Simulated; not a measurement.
**SiC/AlN/ZrB2: a contact from a semiconductor to a metal**

Aim: where the metal's Fermi level sits in the semiconductor's gap in SiC/AlN/ZrB2, and what the stack passes. The semiconductor is SiC zinc blende(111), undoped, with its far face capped by hydrogen, and the metal is ZrB2 AlB2(0001), with AlN zinc blende(111) between them (whole bilayers). After relaxation the nearest pair at the metal is Zr–Al at 3.28 Å, at a slant. The common net has a side of 3.104 Å, which strains the semiconductor by +0.2 %, the layer between by -0.2 % and the metal by -2.4 %, against typed lattice constants near PBE's. The first steps treat the bulk crystals alone.

Program: an electronic-structure code. Level of theory: PBE DFT, plane waves, PAW files, in the first sound run; inputs show where later runs differ. Results are calculated unless marked as measured.

### 1. Starting point

It takes space group R3m (No. 160, trigonal). The conventional cell has a = 3.104 Å, b = 3.104 Å, c = 7.575 Å, α = 90.00°, β = 90.00°, γ = 120.00°. Nearest to Si lie 4 C at 1.89 to 1.90 Å. Nearest to C lie 4 Si at 1.89 to 1.90 Å. Farther neighbours are not listed.

### 2. Layer spacing of the electrode, 6 atoms, electrode SiC zinc blende(111)

The electrode is held to the junction's net and relaxed along the normal; its spacing is used for the ideal lead layers.

File input.yaml:

```yaml
crystal:
  lattice:
    - [3.104, 0.0, 0.0]
    - [-1.552, 2.6881428533, 0.0]
    - [0.0, 0.0, 7.574599]
  atoms:
    - { symbol: Si, position: [0.0, 0.0, 0.0] }
    - { symbol: C, position: [0.0, 0.0, 0.25] }
    - { symbol: Si, position: [0.3333333333, 0.6666666667, 0.3333333333] }
    - { symbol: C, position: [0.3333333333, 0.6666666667, 0.5833333333] }
    - { symbol: Si, position: [0.6666666667, 0.3333333333, 0.6666666667] }
    - { symbol: C, position: [0.6666666667, 0.3333333333, 0.9166666667] }
kpoints:
  mp_grid: { grid: [12, 12, 4] }
scf:
  occupations: { method: fermi_dirac, width: 0.1 }
  max_iter: 150
hamiltonian:
  xc: pbe
relax:
  f_tol: 0.01
  max_steps: 40
  cell: { fix: [a, b, angles] }
```

On the command line:

```sh
> dft run input.yaml --threads 4 --pin off --max-ram 16384MiB --backend cpu --events-out ev --progress --plain --runs-dir out
```

Numbers of over 12 decimals in the logs are rounded to 6 here.

Log:

```text
Engine: dft, aarch64-unknown-linux-gnu
Pseudopotentials: kind: paw
Pseudopotential: Si, paw, valence charge 4, recommended cutoff 420 eV (normal), Si.paw
Pseudopotential: C, paw, valence charge 4, recommended cutoff 420 eV (normal), C.paw
Functional definition: PBE
  parameter kappa = 0.804
  parameter beta = 0.066725
  exchange = pbe_x(kappa = kappa, mu = beta*pi^2/3)
  correlation = pbe_c(beta = beta)
Crystal: 6 atoms, lattice volume = 63.202 Å³
Basis set: ecut = 420 eV, 1249 PW (Γ), exchange–correlation on 48×48×108 points (8 copies of the dense FFT grid, shifted against one another)
Bands: 18, of which v1, the nominal top of the filled ones, is band 12 counted from 1 (11 counted from 0)
Symmetry: 18 space group operations
Space group: R3m (ITA 160), of the structure as read, at distance tolerance 4.0e-5 Å
k-points: 69 of 576 (time reversal used)
Non-local potential: Si, projectors of the file, l = 0: 2, l = 1: 2, l = 2: 2
Non-local potential: C, projectors of the file, l = 0: 2, l = 1: 2, l = 2: 1
PAW form: soft (Blöchl's): semilocal exchange-correlation on the pseudo side does not see the compensation charge
PAW one-centre angular grid: Si, 110 points (default); XC on 64 Gauss nodes
PAW one-centre angular grid: C, 110 points (default); XC on 64 Gauss nodes
Initial density: superposition of atomic densities (neutral atoms: chi_scale 0, normalization atom), corrected by the library's trained network
Initial wavefunctions: pseudopotential atomic-orbital guess
Functional: x = pbe(κ = 0.804, μ = 0.219515), c = pbe(β = 0.066725)
SCF iter   1: F=—  HF=-2661.479238 eV  |F-HF|=—  |Δ(HF+E_count)|=         —  Δρ=2.41e-3  dr2=3.92e-3  ethr=1.77e-3  ⟨swp⟩=5.8  Hψ=7145  notcnv=0
preconditioner: auto → none  [insulator: Δε(μ)=1.336 eV  Ē_g=11.832 eV  σ=0.100 eV  W_gap=1.00  n_scr=4 (ndim 8)  ℏωp=22.9 eV  f_vac=0.000  D(μ)=0.00/eV (n_scr^D=0)  ε∞_Penn≈4.7]
SCF iter   2: F=—  HF=-2661.479205 eV  |F-HF|=—  |Δ(HF+E_count)|=   3.32e-5  Δρ=5.54e-4  dr2=5.97e-5  ethr=1.63e-5  ⟨swp⟩=2.3  Hψ=2599  notcnv=0
SCF iter   3: F=—  HF=-2661.479366 eV  |F-HF|=—  |Δ(HF+E_count)|=   1.61e-4  Δρ=2.58e-4  dr2=1.22e-5  ethr=2.49e-7  ⟨swp⟩=2.8  Hψ=1994  notcnv=0
iter 4 did not close the SCF: its close was put off for the readings that it lacked (scf_convergence_deferred on its scf_iter line)
SCF iter   4: F=-2661.479412 eV  HF=-2661.479412 eV  |F-HF|=1.92e-7  |Δ(HF+E_count)|=   4.62e-5  Δρ=1.37e-5  dr2=5.27e-8  ethr=5.10e-8  ⟨swp⟩=2.0  Hψ=1944  notcnv=0
iter 5 did not close the SCF: its close was put off for the readings that it lacked (scf_convergence_deferred on its scf_iter line)
SCF iter   5: F=-2661.479412 eV  HF=-2661.479412 eV  |F-HF|=7.80e-10  |Δ(HF+E_count)|=   2.17e-7  Δρ=1.49e-6  dr2=8.94e-10  ethr=2.20e-10  ⟨swp⟩=2.0  Hψ=1973  notcnv=0
SCF iter   6: F=-2661.479412 eV  HF=-2661.479412 eV  |F-HF|=2.91e-11  |Δ(HF+E_count)|=  9.09e-10  Δρ=2.19e-7  dr2=1.73e-11  ethr=3.73e-12  ⟨swp⟩=1.4  Hψ=3481  notcnv=0
SCF 1 converged in 6 iterations: F = -2661.479412 eV  dr2 = 1.73e-11
  greatest PAW one-centre occupation: 0.643 electrons in one spin orbital (limit 2), on the C atom at site 5 (counted from 0), in its partial waves of l = 0
relax step   1: F+E_penalty+E_count = -2661.47941226 eV  Δ(F+E_penalty+E_count) = +0.000e0 eV  max|allowed force component| = 3.297e-2 eV/Å  Δτ_max = 0.0000 Å  P = -0.643 GPa  Ω = 63.202 Å³  fix = [a, b, alpha, beta, gamma]  reactions: a -1.300, b -1.300 GPa  (6 SCF iters, dr2 threshold 1.00e-7 eV, accepted)
Crystal: 6 atoms, lattice volume = 63.246 Å³
Initial density: handed on by an earlier stage of this run
Initial wavefunctions: those handed on with the density
iter 1 solved again at ethr=1.18e-7 eV; its pass at ethr=3.10e-3 eV (dr2=2.83e-5 eV) is discarded
SCF iter   1: F=—  HF=-2661.479454 eV  |F-HF|=—  |Δ(HF+E_count)|=         —  Δρ=2.10e-4  dr2=3.05e-5  ethr=1.18e-7  ⟨swp⟩=2.8  Hψ=6958  notcnv=0
preconditioner: auto → none  [insulator: Δε(μ)=1.362 eV  Ē_g=11.836 eV  σ=0.100 eV  W_gap=1.00  n_scr=4 (ndim 8)  ℏωp=22.9 eV  f_vac=0.000  D(μ)=0.00/eV (n_scr^D=0)  ε∞_Penn≈4.7]
SCF iter   2: F=—  HF=-2661.479466 eV  |F-HF|=—  |Δ(HF+E_count)|=   1.20e-5  Δρ=5.14e-5  dr2=1.26e-6  ethr=1.18e-7  ⟨swp⟩=2.1  Hψ=1887  notcnv=0
iter 3 did not close the SCF: its close was put off for the readings that it lacked (scf_convergence_deferred on its scf_iter line)
SCF iter   3: F=-2661.479465 eV  HF=-2661.479465 eV  |F-HF|=4.11e-10  |Δ(HF+E_count)|=   3.27e-7  Δρ=1.40e-5  dr2=6.36e-8  ethr=5.26e-9  ⟨swp⟩=2.5  Hψ=2127  notcnv=0
iter 4 did not close the SCF: its close was put off for the readings that it lacked (scf_convergence_deferred on its scf_iter line)
SCF iter   4: F=-2661.479465 eV  HF=-2661.479465 eV  |F-HF|=1.09e-9  |Δ(HF+E_count)|=   4.88e-9  Δρ=2.30e-6  dr2=1.34e-9  ethr=2.65e-10  ⟨swp⟩=2.0  Hψ=2070  notcnv=0
iter 5 did not close the SCF: its close was put off for the readings that it lacked (scf_convergence_deferred on its scf_iter line)
SCF iter   5: F=-2661.479465 eV  HF=-2661.479465 eV  |F-HF|=2.96e-11  |Δ(HF+E_count)|=   1.19e-9  Δρ=2.81e-7  dr2=2.70e-11  ethr=5.57e-12  ⟨swp⟩=2.5  Hψ=2028  notcnv=0
SCF iter   6: F=-2661.479465 eV  HF=-2661.479465 eV  |F-HF|=1.36e-12  |Δ(HF+E_count)|=  3.59e-11  Δρ=4.49e-8  dr2=5.85e-13  ethr=1.00e-12  ⟨swp⟩=1.0  Hψ=2760  notcnv=0
SCF 2 converged in 6 iterations: F = -2661.479465 eV  dr2 = 5.85e-13
relax step   2: F+E_penalty+E_count = -2661.47946532 eV  Δ(F+E_penalty+E_count) = -5.305e-5 eV  max|allowed force component| = 2.638e-2 eV/Å  Δτ_max = 0.0000 Å  P = -0.792 GPa  Ω = 63.246 Å³  energy of the carried Pulay correction = -7.730e-5 eV  fix = [a, b, alpha, beta, gamma]  reactions: a -1.325, b -1.325 GPa  (6 SCF iters, dr2 threshold 6.00e-7 eV, accepted)
Crystal: 6 atoms, lattice volume = 63.262 Å³
iter 1 solved again at ethr=7.63e-8 eV; its pass at ethr=3.10e-3 eV (dr2=1.83e-5 eV) is discarded
SCF iter   1: F=—  HF=-2661.479488 eV  |F-HF|=—  |Δ(HF+E_count)|=         —  Δρ=1.90e-4  dr2=2.10e-5  ethr=7.63e-8  ⟨swp⟩=2.7  Hψ=6840  notcnv=0
preconditioner: auto → none  [insulator: Δε(μ)=1.358 eV  Ē_g=11.834 eV  σ=0.100 eV  W_gap=1.00  n_scr=4 (ndim 8)  ℏωp=22.9 eV  f_vac=0.000  D(μ)=0.00/eV (n_scr^D=0)  ε∞_Penn≈4.7]
SCF iter   2: F=—  HF=-2661.479504 eV  |F-HF|=—  |Δ(HF+E_count)|=   1.64e-5  Δρ=5.46e-5  dr2=1.26e-6  ethr=7.63e-8  ⟨swp⟩=2.4  Hψ=1956  notcnv=0
iter 3 did not close the SCF: its close was put off for the readings that it lacked (scf_convergence_deferred on its scf_iter line)
SCF iter   3: F=-2661.479504 eV  HF=-2661.479504 eV  |F-HF|=1.91e-9  |Δ(HF+E_count)|=   3.83e-7  Δρ=1.19e-5  dr2=3.87e-8  ethr=5.23e-9  ⟨swp⟩=2.7  Hψ=2033  notcnv=0
iter 4 did not close the SCF: its close was put off for the readings that it lacked (scf_convergence_deferred on its scf_iter line)
SCF iter   4: F=-2661.479504 eV  HF=-2661.479504 eV  |F-HF|=6.06e-10  |Δ(HF+E_count)|=   3.97e-9  Δρ=1.82e-6  dr2=1.49e-9  ethr=1.61e-10  ⟨swp⟩=2.1  Hψ=1993  notcnv=0
iter 5 did not close the SCF: its close was put off for the readings that it lacked (scf_convergence_deferred on its scf_iter line)
SCF iter   5: F=-2661.479504 eV  HF=-2661.479504 eV  |F-HF|=5.46e-12  |Δ(HF+E_count)|=  1.18e-10  Δρ=1.86e-7  dr2=1.18e-11  ethr=6.21e-12  ⟨swp⟩=2.0  Hψ=1878  notcnv=0
SCF iter   6: F=-2661.479504 eV  HF=-2661.479504 eV  |F-HF|=4.55e-13  |Δ(HF+E_count)|=  7.73e-12  Δρ=3.29e-8  dr2=2.42e-13  ethr=1.00e-12  ⟨swp⟩=1.0  Hψ=2760  notcnv=0
SCF 3 converged in 6 iterations: F = -2661.479504 eV  dr2 = 2.42e-13
relax step   3: F+E_penalty+E_count = -2661.47950358 eV  Δ(F+E_penalty+E_count) = -3.826e-5 eV  max|allowed force component| = 2.114e-3 eV/Å  Δτ_max = 0.0006 Å  P = -0.848 GPa  Ω = 63.262 Å³  energy of the carried Pulay correction = -1.060e-4 eV  fix = [a, b, alpha, beta, gamma]  reactions: a -1.297, b -1.297 GPa  (6 SCF iters, dr2 threshold 1.90e-7 eV, accepted)
[...]
relax step   4: F+E_penalty+E_count = -2661.47962804 eV  Δ(F+E_penalty+E_count) = -1.245e-4 eV  max|allowed force component| = 2.117e-3 eV/Å  Δτ_max = 0.0000 Å  P = -0.845 GPa  Ω = 63.262 Å³  fix = [a, b, alpha, beta, gamma]  reactions: a -1.296, b -1.296 GPa  stress off target by 5.60e-2 GPa on what of the cell is left free  SCF on the basis re-selected at this cell (its energy is not comparable with the rows above)  (8 SCF iters)
[...]
relax step   5: F+E_penalty+E_count = -2661.47961919 eV  Δ(F+E_penalty+E_count) = +8.844e-6 eV  max|allowed force component| = 4.043e-6 eV/Å  Δτ_max = 0.0000 Å  P = -0.864 GPa  Ω = 63.268 Å³  energy of the carried Pulay correction = -1.007e-5 eV  fix = [a, b, alpha, beta, gamma]  reactions: a -1.297, b -1.297 GPa  (7 SCF iters, dr2 threshold 7.83e-9 eV, accepted)
iter 1 solved again at ethr=8.09e-8 eV; its pass at ethr=3.10e-3 eV (dr2=1.94e-5 eV) is discarded
SCF iter   1: F=—  HF=-2661.479595 eV  |F-HF|=—  |Δ(HF+E_count)|=         —  Δρ=4.04e-6  dr2=4.59e-9  ethr=8.09e-8  ⟨swp⟩=3.0  Hψ=10484  notcnv=0
eigensolver tolerance schedule: the retry pair's looser diagonalisation over-reported the residual by 4227.67 of it (diagonalisation noise at 0.12 of the residual, at the tolerance the schedule requests for it); recorded, not acted on — ethr = c·dr2/N_el stays at c = 1.0e-1
preconditioner: auto → none  [insulator: Δε(μ)=1.360 eV  Ē_g=11.834 eV  σ=0.100 eV  W_gap=1.00  n_scr=4 (ndim 8)  ℏωp=22.9 eV  f_vac=0.000  D(μ)=0.00/eV (n_scr^D=0)  ε∞_Penn≈4.7]
SCF iter   2: F=—  HF=-2661.479619 eV  |F-HF|=—  |Δ(HF+E_count)|=   2.46e-5  Δρ=2.21e-6  dr2=1.74e-9  ethr=1.91e-11  ⟨swp⟩=3.0  Hψ=2822  notcnv=0
SCF iter   3: F=—  HF=-2661.479619 eV  |F-HF|=—  |Δ(HF+E_count)|=  2.03e-10  Δρ=1.42e-6  dr2=6.36e-10  ethr=7.23e-12  ⟨swp⟩=1.0  Hψ=1242  notcnv=0
SCF iter   4: F=—  HF=-2661.479619 eV  |F-HF|=—  |Δ(HF+E_count)|=  4.09e-11  Δρ=9.11e-7  dr2=2.39e-10  ethr=2.65e-12  ⟨swp⟩=1.0  Hψ=1242  notcnv=0
SCF iter   5: F=—  HF=-2661.479619 eV  |F-HF|=—  |Δ(HF+E_count)|=  1.36e-12  Δρ=6.93e-7  dr2=1.35e-10  ethr=1.00e-12  ⟨swp⟩=1.0  Hψ=1242  notcnv=0
SCF iter   6: F=—  HF=-2661.479619 eV  |F-HF|=—  |Δ(HF+E_count)|=  2.27e-12  Δρ=5.32e-7  dr2=7.95e-11  ethr=1.00e-12  ⟨swp⟩=1.0  Hψ=1242  notcnv=0
iter 7 did not close the SCF: its close was put off for the readings that it lacked (scf_convergence_deferred on its scf_iter line)
SCF iter   7: F=-2661.479619 eV  HF=-2661.479619 eV  |F-HF|=2.27e-12  |Δ(HF+E_count)|=  2.27e-12  Δρ=2.84e-7  dr2=2.27e-11  ethr=1.00e-12  ⟨swp⟩=1.0  Hψ=1242  notcnv=0
iter 8 did not close the SCF: its close was put off for the readings that it lacked (scf_convergence_deferred on its scf_iter line)
SCF iter   8: F=-2661.479619 eV  HF=-2661.479619 eV  |F-HF|=0.00e0  |Δ(HF+E_count)|=  4.55e-13  Δρ=1.03e-7  dr2=2.99e-12  ethr=1.00e-12  ⟨swp⟩=1.0  Hψ=1242  notcnv=0
iter 9 did not close the SCF: its close was put off for the readings that it lacked (scf_convergence_deferred on its scf_iter line)
SCF iter   9: F=-2661.479619 eV  HF=-2661.479619 eV  |F-HF|=0.00e0  |Δ(HF+E_count)|=    0.00e0  Δρ=3.63e-8  dr2=3.62e-13  ethr=1.00e-12  ⟨swp⟩=1.0  Hψ=1242  notcnv=0
iter 10 did not close the SCF: its close was put off for the readings that it lacked (scf_convergence_deferred on its scf_iter line)
SCF iter  10: F=-2661.479619 eV  HF=-2661.479619 eV  |F-HF|=0.00e0  |Δ(HF+E_count)|=  4.55e-13  Δρ=3.67e-10  dr2=8.08e-17  ethr=1.00e-12  ⟨swp⟩=1.0  Hψ=1242  notcnv=0
SCF iter  11: F=-2661.479619 eV  HF=-2661.479619 eV  |F-HF|=4.55e-13  |Δ(HF+E_count)|=    0.00e0  Δρ=3.93e-10  dr2=7.83e-17  ethr=1.00e-12  ⟨swp⟩=1.0  Hψ=2762  notcnv=0
SCF 6 converged in 11 iterations: F = -2661.479619 eV  dr2 = 7.83e-17
relax step   6: F+E_penalty+E_count = -2661.47961919 eV  Δ(F+E_penalty+E_count) = +1.819e-12 eV  max|allowed force component| = 4.033e-6 eV/Å  Δτ_max = 0.0000 Å  P = -0.864 GPa  Ω = 63.268 Å³  fix = [a, b, alpha, beta, gamma]  reactions: a -1.297, b -1.297 GPa  stress off target by 7.14e-4 GPa on what of the cell is left free  SCF on the basis re-selected at this cell (its energy is not comparable with the rows above)  (11 SCF iters)
basis re-selected at this cell: Δ(F+E_penalty+E_count) = +1.819e-12 eV, ΔP = +0.000 GPa vs the last step (what re-selecting the basis moved, of the pressure what is left beyond the Pulay correction that the steps carried, after the strain that the cell walked since its last selection, with what the two solves' SCF thresholds leave and, on support functions, any second-order correction that the steps lacked; it is no  [...]
SCF converged after 11 iterations
Free energy (F): -2661.479619 eV
Harris-Foulkes:  -2661.479619 eV  (|F-HF|=4.55e-13)
Internal energy: -2661.479565 eV  (E = F + TS)
E sigma→0 (E₀):  -2661.479592 eV
Entropy (-TS):   -0.000054 eV (-0.009 meV/atom)
Fermi energy:    10.023106 eV
--- Per-component energies (eV) ---
  E_band       = 81.552984
  E_kinetic    = 404.093395
  E_local      = -316.698574  (includes V_loc(G=0)·N_el)
  E_nonlocal   = 154.844029
  E_hartree    = 96.731563
  E_xc         = -315.493054
  E_vxc        = -326.785641  (∫ρ·V_xc dr)
  E_paw        = -1836.006010  (= ΣΔE_a)
  E_vpaw       = -27.363387  (= ΣTr[D̂ρ^β])
  E_aug_tail   = 0.000035  (compensation charges beyond the density's cutoff)
  E_ewald      = -848.950949
  E_smearing   = -0.000054  (= −TS)
  E_closure    = 0.000000  (closes the sum)
  Σ components = -2661.479619   (vs F -2661.479619, Δ=0.00e0)
--- Forces (eV/Å), atoms counted from 1 ---
  atom   1  Si     0.00000000     0.00000000    -0.00000399
  atom   2  C     -0.00000000    -0.00000000     0.00000408
  atom   3  Si     0.00000000     0.00000000    -0.00000399
  atom   4  C      0.00000000    -0.00000000     0.00000408
  atom   5  Si     0.00000000     0.00000000    -0.00000399
  atom   6  C     -0.00000000    -0.00000000     0.00000408
  max |Σ_I F_I| component: 2.53e-7 eV/Å
--- Stress (GPa, compression-positive) ---
       -1.296626       0.000000       0.000000
       -0.000000      -1.296626      -0.000000
        0.000000      -0.000000       0.000714
  P = ⅓ Tr σ = -0.8642 GPa (-8.642 kbar)
--- Relaxed structure (4 steps of the walk, 4 accepted, 2 SCFs on fresh bases) ---
  F+E_penalty+E_count = -2661.47961919 eV   max|allowed force component| = 4.033e-6 eV/Å   (the final SCF, on the basis selected at the relaxed cell)
  cell:  # Å, volume = 63.2680 Å³
    - [3.104000, 0, 0]
    - [-1.552000, 2.688143, 0]
    - [0, 0, 7.582462]
  atoms:
    - { symbol: Si, position: [0, 0, -8.380453960726817e-5] }
    - { symbol: C, position: [0, 0, 0.250084] }
    - { symbol: Si, position: [0.333333, 0.666667, 0.333250] }
    - { symbol: C, position: [0.333333, 0.666667, 0.583417] }
    - { symbol: Si, position: [0.666667, 0.333333, 0.666583] }
    - { symbol: C, position: [0.666667, 0.333333, 0.916750] }
```

The job ended after 10 s (4 threads of Arm Neoverse V2, shared host; peak memory 0.43 GiB; 37 s of CPU time).

Relaxation path:

| step | energy less that of the first step (eV) | largest force component (eV/Å) | pressure (GPa) | volume (Å³) |
| --- | --- | --- | --- | --- |
| 1 | 0.0000 | 0.0330 | -0.64 | 63.20 |
| 2 | -0.0001 | 0.0264 | -0.79 | 63.25 |
| 3 | -0.0001 | 0.0021 | -0.85 | 63.26 |
| 4* | -0.0002 | 0.0021 | -0.85 | 63.26 |
| 5 | -0.0002 | 0.0000 | -0.86 | 63.27 |
| 6* | -0.0002 | 0.0000 | -0.86 | 63.27 |

Relaxation steps marked * repeat the geometry before them on a plane-wave basis chosen anew for their cell, so energy and pressure can jump there.

Forces are held to the 18 operations that the run works with; a distortion that breaks them can't arise in this run.

```
     cell as run  before  after  change
           a (Å)   3.104  3.104  -0.0 %
           b (Å)   3.104  3.104  -0.0 %
           c (Å)   7.575  7.582  +0.1 %
volume (Å³/atom)   10.53  10.54  +0.1 %
```

The relaxed structure:

```xyz
6
Lattice="3.1040 0.0000 0.0000 -1.5520 2.6881 0.0000 0.0000 0.0000 7.5825" Properties=species:S:1:pos:R:3 pbc="T T T"
Si    0.0000    0.0000   -0.0006
C     0.0000    0.0000    1.8963
Si    0.0000    1.7921    2.5269
C     0.0000    1.7921    4.4237
Si    1.5520    0.8960    5.0543
C     1.5520    0.8960    6.9512
```

Numbers from this step:

```yaml
free_energy: -2661.4796 eV
fermi_energy: 10.02 eV
pressure: -0.8642 GPa
```

(Continued in part 2 of 5.)

[Logs are printed without paths, hosts, clocks, repeated set-up lines and the standing remarks that a program may print on its own settings, such as how far it seeks lower states.]

[Hosts, paths, dates, database ids (printed as entryN), source tags and the programs' standing remarks are cut or masked in the printed files.]
